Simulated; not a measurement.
# λ, α²F and ρ(T) of Ru(0001) film of 4 layers

Wanted: the electron–phonon coupling λ, α²F(ω) and the phonon-limited resistivity of Ru(0001) film of 4 layers, on meshes from cheap to dear.

Main program and level: unnamed code; DFT PBEsol, scalar-relativistic, plane waves, PAW; PAW set soft_1.

## (1) Starting point

The cell holds 4 atoms: 4 Ru. Its edges and angles: a = 2.673 Å, b = 2.673 Å, c = 17.547 Å, α = 90.0°, β = 90.0°, γ = 120.0°. It derives from Ru. Vacuum lies along c.

## (2) Rough relaxation

The start is far from rest, so a relaxation with loose thresholds does the first part.

Contents of input.yaml:

```yaml
crystal:
  lattice:
    - [2.67272, 0.0, 0.0]
    - [-1.33636, 2.31465, 0.0]
    - [0.0, 0.0, 17.54681]
  atoms:
    - { symbol: Ru, position: [0.33333333, 0.66666667, 0.31344731] }
    - { symbol: Ru, position: [0.66666667, 0.33333333, 0.43781577] }
    - { symbol: Ru, position: [0.33333333, 0.66666667, 0.56218423] }
    - { symbol: Ru, position: [0.66666667, 0.33333333, 0.68655269] }
  periodic: [true, true, false]
kpoints:
  mp_grid: { grid: [9, 9, 1] }
hamiltonian:
  xc: pbesol
  pseudopotentials: { kind: paw, paw: { folder: soft_1 }, xc_functional: pbe }
scf:
  occupations: { method: gaussian, width: 0.1 }
output:
  forces: true
  stress: true
  eigenvalues: true
relax:
  adjacent_minimum: "off"
  f_tol: 0.05
  max_steps: 80
  cell: { stress_2d_tol: 0.02 }
```

Run with:

```bash
> dft run input.yaml --threads 4 --pin off --max-ram 20480MiB --backend cpu --events-out ev --progress --plain --runs-dir out
```

Numbers of over 12 decimals in the logs are rounded to 6 here.

What it wrote:

```text
Warning: crystal.periodic: the lattice vector that does not repeat stood 0.000° off the slab's normal, 17.547 Å along it as the deck builds it. The run solves the slab on a vector along the normal, 36.894 Å long, with every atom where it was (on the deck's vector they left 11.00 Å outside them, and the widest stretch free of ions among them is 2.18 Å). A fractional position that the run reports is one of the run's ce [...]
The last accepted step is kept in <dir> (removed where the run ends without a failure and the disk answers)
crystal.periodic: the lattice vector that does not repeat stood 0.000° off the slab's normal, 17.547 Å along it as the deck builds it. The run solves the slab on a vector along the normal, 36.894 Å long, with every atom where it was (on the deck's vector they left 11.00 Å outside them, and the widest stretch free of ions among them is 2.18 Å). A fractional position that the run reports is one of the run's cell, which [...]
Engine: dft, aarch64-unknown-linux-gnu
Pseudopotentials: kind: paw
Pseudopotential: Ru, paw, valence charge 16, recommended cutoff 420 eV (normal), soft_1/Ru.paw
Functional definition: PBEsol
  exchange = pbesol_x
  correlation = pbesol_c
Crystal: 4 atoms, lattice volume = 228.239 Å³
Basis set: ecut = 420 eV, 4533 PW (Γ), exchange–correlation on 36×36×500 points (8 copies of the dense FFT grid, shifted against one another)
Bands: 39, of which v1, the nominal top of the filled ones, is band 32 counted from 1 (31 counted from 0)
Symmetry: 12 space group operations
Space group: P-3m1 (ITA 164), of the structure as read, at distance tolerance 6.1e-5 Å
k-points: 12 of 81
Non-local potential: Ru, projectors of the file, l = 0: 3, l = 1: 2, l = 2: 2, l = 3: 1
PAW form: soft (Blöchl's): semilocal exchange-correlation on the pseudo side does not see the compensation charge
PAW frozen core: Ru, regenerated for the run's functional, and the local potential with it (the file was generated under x = pbe(κ = 0.804, μ = 0.219515), c = pbe(β = 0.066725))
PAW one-centre angular grid: Ru, 590 points (default); XC on 64 Gauss nodes
Initial density: superposition of atomic densities (neutral atoms: chi_scale 0, normalization atom)
Initial wavefunctions: pseudopotential atomic-orbital guess
Functional: x = pbesol(κ = 0.804, μ = 0.123457), c = pbesol(β = 0.046)
SCF iter   1: F=—  HF=-23266.693777 eV  |F-HF|=—  |Δ(HF+E_count)|=         —  Δρ=6.17e-2  dr2=1.10e1  ethr=3.10e-3  ⟨swp⟩=15.1  Hψ=3544  notcnv=0
preconditioner: auto → LDOS  [metal: Δε(μ)=0.089 eV  Ē_g=5.201 eV  σ=0.100 eV  W_gap=0.40  n_scr=24 (ndim 8)  ℏωp=13.9 eV  f_vac=0.709  D(μ)=3.12/eV (n_scr^D=18)  β→1.0]
SCF iter   2: F=—  HF=-23266.933350 eV  |F-HF|=—  |Δ(HF+E_count)|=   2.40e-1  Δρ=6.40e-2  dr2=1.32e1  ethr=3.10e-3  ⟨swp⟩=5.1  Hψ=1549  notcnv=0  defer=17
SCF iter   3: F=—  HF=-23263.702042 eV  |F-HF|=—  |Δ(HF+E_count)|=    3.23e0  Δρ=4.56e-3  dr2=7.82e-2  ethr=3.10e-3  ⟨swp⟩=4.2  Hψ=1375  notcnv=0  defer=11
SCF iter   4: F=—  HF=-23263.690418 eV  |F-HF|=—  |Δ(HF+E_count)|=   1.16e-2  Δρ=2.49e-3  dr2=3.95e-2  ethr=1.22e-4  ⟨swp⟩=4.7  Hψ=1390  notcnv=0  defer=10
SCF iter   5: F=—  HF=-23263.681963 eV  |F-HF|=—  |Δ(HF+E_count)|=   8.46e-3  Δρ=6.37e-4  dr2=8.55e-4  ethr=6.18e-5  ⟨swp⟩=3.2  Hψ=935  notcnv=0  defer=10
SCF iter   6: F=—  HF=-23263.682576 eV  |F-HF|=—  |Δ(HF+E_count)|=   6.13e-4  Δρ=3.00e-4  dr2=1.43e-4  ethr=1.34e-6  ⟨swp⟩=3.5  Hψ=1065  notcnv=0  defer=10
SCF iter   7: F=—  HF=-23263.682671 eV  |F-HF|=—  |Δ(HF+E_count)|=   9.56e-5  Δρ=1.23e-4  dr2=4.08e-5  ethr=2.23e-7  ⟨swp⟩=3.4  Hψ=1102  notcnv=0  defer=10
SCF iter   8: F=—  HF=-23263.682630 eV  |F-HF|=—  |Δ(HF+E_count)|=   4.12e-5  Δρ=3.13e-5  dr2=2.39e-6  ethr=6.37e-8  ⟨swp⟩=3.4  Hψ=933  notcnv=0  defer=10
SCF iter   9: F=—  HF=-23263.682631 eV  |F-HF|=—  |Δ(HF+E_count)|=   7.29e-7  Δρ=1.07e-5  dr2=2.14e-7  ethr=3.74e-9  ⟨swp⟩=3.8  Hψ=1073  notcnv=0  defer=10
SCF iter  10: F=-23263.682631 eV  HF=-23263.682631 eV  |F-HF|=1.75e-9  |Δ(HF+E_count)|=   2.80e-7  Δρ=3.42e-6  dr2=2.22e-8  ethr=1.56e-10  ⟨swp⟩=18.8  Hψ=3181  notcnv=0
SCF 1 converged in 10 iterations: F = -23263.682631 eV  dr2 = 2.22e-8
  greatest PAW one-centre occupation: 1.000 electrons in one spin orbital (limit 2), on the Ru atom at site 2 (counted from 0), in its partial waves of l = 0
relax step   1: F+E_penalty+E_count = -23263.68263123 eV  Δ(F+E_penalty+E_count) = +0.000e0 eV  max|allowed force component| = 1.149e0 eV/Å  Δτ_max = 0.0000 Å  P = -9.472 N/m  Ω = 228.239 Å³  fix = [c, alpha, beta]  reactions: c -0.000 N/m  (10 SCF iters, dr2 threshold 1.00e-7 eV, accepted)
Crystal: 4 atoms, lattice volume = 222.445 Å³
Basis set: ecut = 420 eV, 4449 PW (Γ), exchange–correlation on 36×36×500 points (8 copies of the dense FFT grid, shifted against one another)
Initial density: handed on by an earlier stage of this run
Initial wavefunctions: those handed on with the density
SCF iter   1: F=—  HF=-23263.894796 eV  |F-HF|=—  |Δ(HF+E_count)|=         —  Δρ=1.71e-2  dr2=2.42e0  ethr=3.10e-3  ⟨swp⟩=14.2  Hψ=2711  notcnv=0
preconditioner: auto → LDOS  [metal: Δε(μ)=0.058 eV  Ē_g=5.319 eV  σ=0.100 eV  W_gap=0.31  n_scr=26 (ndim 8)  ℏωp=14.1 eV  f_vac=0.723  D(μ)=3.88/eV (n_scr^D=20)  β→1.0]
SCF iter   2: F=—  HF=-23263.813370 eV  |F-HF|=—  |Δ(HF+E_count)|=   8.14e-2  Δρ=7.27e-3  dr2=1.39e-1  ethr=3.10e-3  ⟨swp⟩=3.3  Hψ=898  notcnv=0  defer=16
SCF iter   3: F=—  HF=-23263.793861 eV  |F-HF|=—  |Δ(HF+E_count)|=   1.95e-2  Δρ=3.99e-3  dr2=6.32e-2  ethr=2.17e-4  ⟨swp⟩=4.1  Hψ=1275  notcnv=0  defer=16
SCF iter   4: F=—  HF=-23263.776236 eV  |F-HF|=—  |Δ(HF+E_count)|=   1.76e-2  Δρ=6.30e-4  dr2=1.12e-3  ethr=9.87e-5  ⟨swp⟩=3.1  Hψ=930  notcnv=0  defer=16
SCF iter   5: F=—  HF=-23263.776892 eV  |F-HF|=—  |Δ(HF+E_count)|=   6.55e-4  Δρ=2.79e-4  dr2=1.67e-4  ethr=1.75e-6  ⟨swp⟩=3.7  Hψ=1139  notcnv=0  defer=16
SCF iter   6: F=—  HF=-23263.776861 eV  |F-HF|=—  |Δ(HF+E_count)|=   3.03e-5  Δρ=8.17e-5  dr2=1.53e-5  ethr=2.60e-7  ⟨swp⟩=3.8  Hψ=1098  notcnv=0  defer=16
SCF iter   7: F=—  HF=-23263.776875 eV  |F-HF|=—  |Δ(HF+E_count)|=   1.35e-5  Δρ=3.18e-5  dr2=2.87e-6  ethr=2.39e-8  ⟨swp⟩=3.8  Hψ=1035  notcnv=0  defer=16
SCF iter   8: F=—  HF=-23263.776876 eV  |F-HF|=—  |Δ(HF+E_count)|=   7.95e-7  Δρ=7.61e-6  dr2=4.96e-7  ethr=4.49e-9  ⟨swp⟩=3.5  Hψ=1015  notcnv=0  defer=16
SCF iter   9: F=-23263.776876 eV  HF=-23263.776876 eV  |F-HF|=8.48e-9  |Δ(HF+E_count)|=   1.93e-7  Δρ=3.43e-6  dr2=3.55e-8  ethr=6.25e-10  ⟨swp⟩=17.8  Hψ=3056  notcnv=0
SCF 2 converged in 9 iterations: F = -23263.776876 eV  dr2 = 3.55e-8
relax step   2: F+E_penalty+E_count = -23263.77687584 eV  Δ(F+E_penalty+E_count) = -9.424e-2 eV  max|allowed force component| = 9.133e-1 eV/Å  Δτ_max = 0.1960 Å  P = +7.787 N/m  Ω = 222.445 Å³  energy of the carried Pulay correction = +2.005e-3 eV  fix = [c, alpha, beta]  reactions: c +0.000 N/m  (9 SCF iters, dr2 threshold 4.00e-7 eV, accepted)
Crystal: 4 atoms, lattice volume = 225.055 Å³
Basis set: ecut = 420 eV, 4497 PW (Γ), exchange–correlation on 36×36×500 points (8 copies of the dense FFT grid, shifted against one another)
iter 1 solved again at ethr=7.99e-4 eV; its pass at ethr=3.10e-3 eV (dr2=5.11e-1 eV) is discarded
SCF iter   1: F=—  HF=-23263.876085 eV  |F-HF|=—  |Δ(HF+E_count)|=         —  Δρ=7.49e-3  dr2=4.84e-1  ethr=7.99e-4  ⟨swp⟩=1.8  Hψ=3185  notcnv=0
preconditioner: auto → LDOS  [metal: Δε(μ)=0.065 eV  Ē_g=5.043 eV  σ=0.100 eV  W_gap=0.35  n_scr=24 (ndim 8)  ℏωp=14.0 eV  f_vac=0.720  D(μ)=3.50/eV (n_scr^D=18)  β→1.0]
SCF iter   2: F=—  HF=-23263.857367 eV  |F-HF|=—  |Δ(HF+E_count)|=   1.87e-2  Δρ=3.37e-3  dr2=4.21e-2  ethr=7.56e-4  ⟨swp⟩=2.6  Hψ=680  notcnv=0
SCF iter   3: F=—  HF=-23263.852950 eV  |F-HF|=—  |Δ(HF+E_count)|=   4.42e-3  Δρ=1.03e-3  dr2=3.43e-3  ethr=6.57e-5  ⟨swp⟩=3.2  Hψ=929  notcnv=0
SCF iter   4: F=—  HF=-23263.852365 eV  |F-HF|=—  |Δ(HF+E_count)|=   5.85e-4  Δρ=3.11e-4  dr2=5.94e-4  ethr=5.36e-6  ⟨swp⟩=3.7  Hψ=1017  notcnv=0
SCF iter   5: F=—  HF=-23263.852309 eV  |F-HF|=—  |Δ(HF+E_count)|=   5.55e-5  Δρ=9.24e-5  dr2=2.14e-5  ethr=9.28e-7  ⟨swp⟩=3.3  Hψ=994  notcnv=0
SCF iter   6: F=—  HF=-23263.852291 eV  |F-HF|=—  |Δ(HF+E_count)|=   1.83e-5  Δρ=3.22e-5  dr2=3.39e-6  ethr=3.34e-8  ⟨swp⟩=4.0  Hψ=1161  notcnv=0
SCF iter   7: F=—  HF=-23263.852293 eV  |F-HF|=—  |Δ(HF+E_count)|=   2.82e-6  Δρ=1.35e-5  dr2=1.33e-6  ethr=5.29e-9  ⟨swp⟩=3.9  Hψ=1152  notcnv=0
SCF iter   8: F=-23263.852294 eV  HF=-23263.852294 eV  |F-HF|=9.04e-8  |Δ(HF+E_count)|=   2.47e-7  Δρ=3.74e-6  dr2=2.24e-8  ethr=6.25e-10  ⟨swp⟩=10.8  Hψ=3224  notcnv=0
SCF 3 converged in 8 iterations: F = -23263.852294 eV  dr2 = 2.24e-8
relax step   3: F+E_penalty+E_count = -23263.85229383 eV  Δ(F+E_penalty+E_count) = -7.542e-2 eV  max|allowed force component| = 1.494e-1 eV/Å  Δτ_max = 0.0868 Å  P = -0.724 N/m  Ω = 225.055 Å³  energy of the carried Pulay correction = +1.096e-3 eV  fix = [c, alpha, beta]  reactions: c -0.000 N/m  (8 SCF iters, dr2 threshold 4.00e-7 eV, accepted)
[...]
relax step   4: F+E_penalty+E_count = -23263.85426131 eV  Δ(F+E_penalty+E_count) = -1.967e-3 eV  max|allowed force component| = 1.291e-2 eV/Å  Δτ_max = 0.0141 Å  P = -0.039 N/m  Ω = 224.990 Å³  energy of the carried Pulay correction = +1.118e-3 eV  fix = [c, alpha, beta]  reactions: c -0.000 N/m  (6 SCF iters, dr2 threshold 4.00e-7 eV, accepted)
[...]
relax step   5: F+E_penalty+E_count = -23263.85428858 eV  Δ(F+E_penalty+E_count) = -2.727e-5 eV  max|allowed force component| = 1.264e-3 eV/Å  Δτ_max = 0.0008 Å  P = +0.008 N/m  Ω = 224.946 Å³  energy of the carried Pulay correction = +1.133e-3 eV  fix = [c, alpha, beta]  reactions: c +0.000 N/m  (6 SCF iters, dr2 threshold 1.40e-9 eV, accepted)
Initial wavefunctions: pseudopotential atomic-orbital guess (no wavefunctions were taken with the density)
iter 1 solved again at ethr=1.96e-7 eV; its pass at ethr=3.10e-3 eV (dr2=1.25e-4 eV) is discarded
SCF iter   1: F=—  HF=-23263.853143 eV  |F-HF|=—  |Δ(HF+E_count)|=         —  Δρ=1.55e-5  dr2=7.48e-8  ethr=1.96e-7  ⟨swp⟩=7.4  Hψ=6186  notcnv=0
eigensolver tolerance schedule: the retry pair's looser diagonalisation over-reported the residual by 1672.50 of it (diagonalisation noise at 0.12 of the residual, at the tolerance the schedule requests for it); recorded, not acted on — ethr = c·dr2/N_el stays at c = 1.0e-1
SCF iter   2: F=—  HF=-23263.853102 eV  |F-HF|=—  |Δ(HF+E_count)|=   4.01e-5  Δρ=4.69e-6  dr2=4.80e-8  ethr=1.17e-10  ⟨swp⟩=6.4  Hψ=1951  notcnv=0
SCF iter   3: F=—  HF=-23263.853102 eV  |F-HF|=—  |Δ(HF+E_count)|=   8.13e-9  Δρ=1.51e-6  dr2=3.37e-9  ethr=7.50e-11  ⟨swp⟩=3.2  Hψ=1083  notcnv=0
SCF iter   4: F=—  HF=-23263.853102 eV  |F-HF|=—  |Δ(HF+E_count)|=   4.21e-9  Δρ=4.86e-7  dr2=5.52e-10  ethr=5.26e-12  ⟨swp⟩=3.3  Hψ=1067  notcnv=0
SCF iter   5: F=—  HF=-23263.853102 eV  |F-HF|=—  |Δ(HF+E_count)|=  5.09e-11  Δρ=2.26e-7  dr2=3.23e-10  ethr=1.00e-12  ⟨swp⟩=3.8  Hψ=1203  notcnv=0
SCF iter   6: F=—  HF=-23263.853102 eV  |F-HF|=—  |Δ(HF+E_count)|=  1.38e-10  Δρ=7.42e-8  dr2=1.88e-11  ethr=1.00e-12  ⟨swp⟩=2.8  Hψ=709  notcnv=0
SCF iter   7: F=-23263.853102 eV  HF=-23263.853102 eV  |F-HF|=4.04e-10  |Δ(HF+E_count)|=  1.75e-10  Δρ=2.01e-8  dr2=4.58e-13  ethr=1.00e-12  ⟨swp⟩=14.5  Hψ=3866  notcnv=0
SCF 6 converged in 7 iterations: F = -23263.853102 eV  dr2 = 4.58e-13
relax step   6: F+E_penalty+E_count = -23263.85310243 eV  Δ(F+E_penalty+E_count) = +1.186e-3 eV  max|allowed force component| = 1.282e-3 eV/Å  Δτ_max = 0.0000 Å  P = -0.006 N/m  Ω = 224.946 Å³  fix = [c, alpha, beta]  reactions: c -0.000 N/m  stress off target by 6.49e-3 N/m on what of the cell is left free  SCF on the basis re-selected at this cell (its energy is not comparable with the rows above)  (7 SCF iters)
basis re-selected at this cell: Δ(F+E_penalty+E_count) = +1.186e-3 eV, ΔP = -0.014 N/m vs the last step (what re-selecting the basis moved, of the pressure what is left beyond the Pulay correction that the steps carried, after the strain that the cell walked since its last selection, with what the two solves' SCF thresholds leave and, on support functions, any second-order correction that the steps lacked; it is no m [...]
SCF converged after 7 iterations
Free energy (F): -23263.853102 eV
Harris-Foulkes:  -23263.853102 eV  (|F-HF|=4.04e-10)
Internal energy: -23263.835400 eV  (E = F + TS)
E sigma→0 (E₀):  -23263.844251 eV
Entropy (-TS):   -0.017702 eV (-4.426 meV/atom)
Fermi energy:    -5.266923 eV
--- Per-component energies (eV) ---
  E_band       = -2053.836745
  E_kinetic    = 1840.731906
  E_local      = -398427.586717  (includes V_loc(G=0)·N_el)
  E_nonlocal   = 1660.963504
  E_hartree    = 197438.224583
  E_xc         = -675.173857
  E_vxc        = -856.441126  (∫ρ·V_xc dr)
  E_paw        = -13761.004636  (= ΣΔE_a)
  E_vpaw       = -1147.955970  (= ΣTr[D̂ρ^β])
  E_aug_tail   = 0.002428  (compensation charges beyond the density's cutoff)
  E_ewald      = 188658.994202
  E_core_change = 1.013187  (= ΣΔE_core)
  E_smearing   = -0.017702  (= −TS)
  E_closure    = -0.000000  (closes the sum)
  Σ components = -23263.853102   (vs F -23263.853102, Δ=0.00e0)
--- Forces (eV/Å), atoms counted from 1 ---
  atom   1  Ru    -0.00000000    -0.00000000    -0.00053695
  atom   2  Ru    -0.00000000    -0.00000000     0.00128229
  atom   3  Ru     0.00000000     0.00000000    -0.00128229
  atom   4  Ru     0.00000000     0.00000000     0.00053695
  max |Σ_I F_I| component: 9.25e-18 eV/Å
--- 2D stress c σ (N/m, compression-positive) ---
       -0.006489       0.000000      -0.000000
        0.000000      -0.006489      -0.000000
       -0.000000      -0.000000      -0.000000
  P = ½ c Tr σ = -0.0065 N/m
--- Band table (eV; the first three rows and the last of 12) ---
  k-point 0: bands = [... 28 lower, -7.4405, -7.4405, -7.1909, -6.1579, -6.1579, -5.2650, -5.0988, -5.0988, ... 3 higher]
  k-point 1: bands = [... 28 lower, -7.2564, -7.1734, -7.1155, -6.5257, -6.2452, -5.9892, -5.5989, -5.2055, ... 3 higher]
  k-point 2: bands = [... 28 lower, -7.1913, -7.1062, -6.6257, -6.3133, -6.1919, -5.6943, -5.4339, -5.2283, ... 3 higher]
  k-point 11: bands = [... 28 lower, -7.5086, -6.6214, -6.0009, -4.5933, -4.5933, -4.5890, -4.0590, -4.0590, ... 3 higher]
--- Relaxed structure (5 steps of the walk, 5 accepted, 1 SCFs on fresh bases) ---
  F+E_penalty+E_count = -23263.85310243 eV   max|allowed force component| = 1.282e-3 eV/Å   (the final SCF, on the basis selected at the relaxed cell)
  cell:  # Å, volume = 224.9464 Å³
    - [2.653375, 0.0, 0]
    - [-1.326687, 2.297890, 0]
    - [0, 0, 36.893618]
  atoms:
    - { symbol: Ru, position: [0.333333, 0.666667, 0.152396] }
    - { symbol: Ru, position: [0.666667, 0.333333, 0.208989] }
    - { symbol: Ru, position: [0.333333, 0.666667, 0.266617] }
    - { symbol: Ru, position: [0.666667, 0.333333, 0.323210] }
```

Wall time 14 s (4 threads of Arm Neoverse V1, shared host); peak memory 0.57 GiB.

Relaxation path:

```
step  energy less that of the first step (eV)  largest force component (eV/Å)  volume (Å³)
   1                                   0.0000                          1.1492       228.24
   2                                  -0.0942                          0.9133       222.45
   3                                  -0.1697                          0.1494       225.06
   4                                  -0.1716                          0.0129       224.99
   5                                  -0.1717                          0.0013       224.95
  6*                                  -0.1705                          0.0013       224.95
```

Relaxation steps marked * repeat the geometry before them on a plane-wave basis chosen anew for their cell, so energy and pressure can jump there.

Forces are held to the 12 operations that the run works with; a distortion that breaks them can't arise in this run.

```
cell as run  before  after  change
      a (Å)   2.673  2.653  -0.7 %
      b (Å)   2.673  2.653  -0.7 %
```

The atoms that moved most (Å, along periodic axes as changes of fractional coordinates times the final cell, across vacuum about the mean position):

```
atom     dx     dy      dz  length
 Ru1  0.000  0.000   0.122   0.122
 Ru4  0.000  0.000  -0.122   0.122
 Ru3  0.000  0.000  -0.028   0.028
 Ru2  0.000  0.000   0.028   0.028
```

Numbers from this step:

* metallic on mesh: yes
* gap on the k-mesh: 0 eV

The relaxation ends with a largest force component of 0.0013 eV/Å.

[end of part 1 of 4]

[Logs are printed without paths, hosts, clocks, repeated set-up lines and the standing remarks that a program may print on its own settings, such as how far it seeks lower states.]

[Hosts, paths, dates, database ids (printed as entryN), source tags and the programs' standing remarks are cut or masked in the printed files.]
